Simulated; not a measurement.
# Simulated STM of Au(110)-(3x1)-Ge surface alloy, part 2 of 2

Aim: Tersoff-Hamann images and vacuum spectra of Au(110)-(3x1)-Ge surface alloy.

Plane-wave DFT, PBE-D3(BJ), built-in PAW (the session's first sound run).

So far, work function, upper face (eV): step 2 (relaxation) 4.69.

## 3. Band densities for the images (continued)

Band density in the cb plane at fractional x = 0.000, with atoms of Au and Ge within 0.2 Å of it.

Ten even steps from '0' (-0.04 Å⁻³) to '9' (0.72 Å⁻³), each cell a mean:
```
00001245953101456531002453210000000000000000
00000113631000124210001132110000000000000000
00000011110000011100000011000000000000000000
00000000000000000000000000000000000000000000
00000001110000001100000111100000000000000000
00000013421000123210000111110000000000000000
00000114731000135310000001110000000000000000
00000113731000136410000001210000000000000000
00000114631000135310000011110000000000000000
00000012321000112210000111100000000000000000
00000001100000000000000011000000000000000000
00000000000000000000000000000000000000000000
00000011210000011100000111000000000000000000
00000124731001135210001232110000000000000000
00001246964101467641013453210000000000000000
00001256964101467641013463310000000000000000
00000124731001135310001232110000000000000000
00000112210000012100000111100000000000000000
00000000100000000000000000000000000000000000
00000001100000000000000000000000000000000000
00000112321000112100001111100000000000000000
00001125842001235321001342210000000000000000
00001257974101578751013564310000000000000000
```
Columns run along c (16.0 Å, from fractional 0.24 to 0.94 of the cell), rows up along b (8.7 Å). Atoms in or near the plane, at fractional coordinates: Au at (0.37, 0.00), Au at (0.37, 0.33), Au at (0.37, 0.67), Au at (0.49, 0.00), Au at (0.49, 0.33), Au at (0.50, 0.67), Au at (0.62, 0.00), Au at (0.62, 0.33), Ge at (0.62, 0.67).

By hand: a state at energy E under a flat barrier decays with κ = 0.512 √(barrier in eV) Å⁻¹. For the window at +0.3 V the mean barrier is 4.65 − (+0.15) = 4.50 eV, so κ = 1.09 Å⁻¹ for states at the zone centre; the fit gives 1.10 Å⁻¹. The two agree.

Over the biases and setpoints the corrugation runs from 0.40 to 0.61 Å.

## 4. Varying the input

A run with a changed input: it repeats the earlier run that gave the images with kpoints.mp_grid.grid from [14, 8, 1] to [4, 2, 1]; its output block differs too.

Input file input.yaml:

```yaml
crystal:
  lattice:
    - [4.08, 0.0, 0.0]
    - [0.0, 8.6549870017, 0.0]
    - [0.0, 0.0, 23.0699913345]
  atoms:
    - { symbol: Au, position: [0.0, 1.7e-09, 0.3684440049] }
    - { symbol: Au, position: [0.0, 0.3333333317, 0.3684440049] }
    - { symbol: Au, position: [0.0, 0.6666666667, 0.3684440049] }
    - { symbol: Au, position: [0.5, 0.1666666667, 0.4309710259] }
    - { symbol: Au, position: [0.5, 0.5000000017, 0.4309710259] }
    - { symbol: Au, position: [0.5, 0.8333333317, 0.4309710259] }
    - { symbol: Au, position: [0.0, -0.0012486744, 0.494677664] }
    - { symbol: Au, position: [0.0, 0.3345820078, 0.494677664] }
    - { symbol: Au, position: [0.0, 0.6666666667, 0.4968981106] }
    - { symbol: Au, position: [0.5, 0.1666666667, 0.5611168653] }
    - { symbol: Au, position: [0.5, 0.5014864133, 0.5647476925] }
    - { symbol: Au, position: [0.5, 0.83184692, 0.5647476925] }
    - { symbol: Au, position: [0.0, 0.0014065316, 0.6198096772] }
    - { symbol: Au, position: [0.0, 0.3319268017, 0.6198096772] }
    - { symbol: Ge, position: [0.0, 0.6666666667, 0.6168546527] }
kpoints:
  mp_grid: { grid: [4, 2, 1] }
hamiltonian:
  xc: pbe
  dispersion: d3bj
scf:
  occupations: { method: fermi_dirac, width: 0.05 }
  convergence: { dr2_threshold: 1.0e-09 }
  n_extra_bands: 30
efield:
  axis: 3
  dipole_correction: true
  ramp_position: 0.97
  ramp_width: 0.06
output:
  band_densities: [{ e_range: [-1.0, 0] }, { e_range: [0, 1.0] }]
  write_potential: true
  write_density: true
  volumetric_format: npy
```

Started as:

```
$ dft run input.yaml --threads 8 --pin off --max-ram 12288MiB --backend cpu --events-out ev --progress --plain --runs-dir out
```

Run time: 16 s. Hardware: 8 threads of Arm Neoverse V1, shared host; peak memory 3 GiB; 2 min of CPU time.

```csv
quantity,this run,earlier run,difference
"work function, upper face (eV)",4.805,4.652,0.15
"work function, lower face (eV)",4.963,4.917,0.046
dipole along the normal (e·Å),0.03098,0.05173,-0.021
decay constant at -1 V (Å⁻¹),1.281,1.265,0.015
"corrugation at -1 V, setpoint from 3.5 Å (Å)",0.5060,0.5345,-0.029
decay constant at +1 V (Å⁻¹),1.101,1.091,0.0098
"corrugation at +1 V, setpoint from 3.5 Å (Å)",0.5085,0.3974,0.11
```

What moves beyond 0.01 in its unit (for the dipole 0.5 % and 5e-5 e·Å, for corrugations under 0.1 Å a tenth of their size): dipole along the normal (-0.0207 e·Å), work function, upper face (+0.152 eV), corrugation at +1 V, setpoint from 3.5 Å (+0.111 Å), work function, lower face (+0.0462 eV) and corrugation at -1 V, setpoint from 3.5 Å (-0.0285 Å), among others.

The change shows in the results, which are not taken further.

## 5. Varying the input

Another changed input: it repeats the earlier run that gave the images with efield.dipole_correction from true to false and efield.amplitude to 0.1; its output block differs too.

Changes to input.yaml since step 4:

```diff
@@ -22,3 +22,3 @@
 kpoints:
-  mp_grid: { grid: [4, 2, 1] }
+  mp_grid: { grid: [14, 8, 1] }
 hamiltonian:
@@ -32,5 +32,6 @@
   axis: 3
-  dipole_correction: true
+  dipole_correction: false
   ramp_position: 0.97
   ramp_width: 0.06
+  amplitude: 0.1
 output:
```

Wall time 2.4 min (8 threads); peak memory 8.3 GiB; 19 min of CPU time.

```csv
quantity,this run,earlier run,difference
dipole along the normal (e·Å),0.3415,0.05173,0.29
decay constant at -1 V (Å⁻¹),1.326,1.265,0.061
"corrugation at -1 V, setpoint from 3.5 Å (Å)",0.5164,0.5345,-0.018
decay constant at +1 V (Å⁻¹),1.163,1.091,0.072
"corrugation at +1 V, setpoint from 3.5 Å (Å)",0.3834,0.3974,-0.014
```

The applied field differs between the two, so the dipoles differ in any case.

With the dipole correction off, the periodic images add a field of their own to the typed one.

Besides the dipole, what moves beyond 0.01 in its unit (for the dipole 0.5 % and 5e-5 e·Å, for corrugations under 0.1 Å a tenth of their size): decay constant at +1 V (+0.0716 Å⁻¹), decay constant at -1 V (+0.061 Å⁻¹), corrugation at -1 V, setpoint from 3.5 Å (-0.0181 Å) and corrugation at +1 V, setpoint from 3.5 Å (-0.014 Å).

These numbers are not those of the isolated slab.

## 6. Summary of results

```
work function                                                         : 4.65 eV
filled states, sample bias -0.3 V, setpoint the mean density at 3.5 Å : corrugation 0.61 Å, highest over Ge
filled states, sample bias -1 V, setpoint the mean density at 3.5 Å   : corrugation 0.53 Å, highest over Au
filled states, sample bias -2 V, setpoint the mean density at 3.5 Å   : corrugation 0.57 Å, highest over Au
empty states, sample bias +0.3 V, setpoint the mean density at 3.5 Å  : corrugation 0.40 Å, highest over Ge
empty states, sample bias +1 V, setpoint the mean density at 3.5 Å    : corrugation 0.40 Å, highest over Au
empty states, sample bias +2 V, setpoint the mean density at 3.5 Å    : corrugation 0.59 Å, highest over Au
```

**Reading.** The bright spots lie over Ge or, by bias and height, over Au in the filled states and over Ge or, by bias and height, over Au in the empty states, with corrugations from 0.40 to 0.61 Å. Between 3 and 5 Å the density falls as exp(−2κz) with κ from 1.05 to 1.28 Å⁻¹, so the current drops by a factor of 8.1 to 13 per ångström. The Tersoff-Hamann model takes an s-wave tip and leaves out forces between tip and sample. The in-plane cell was held at the value typed in, not relaxed. Spin-orbit coupling is left out, which matters for the bands of elements this heavy.

[Logs are printed without paths, hosts, clocks, repeated set-up lines and the standing remarks that a program may print on its own settings, such as how far it seeks lower states.]

[Hosts, paths, dates, database ids (printed as entryN), source tags and the programs' standing remarks are cut or masked in the printed files.]
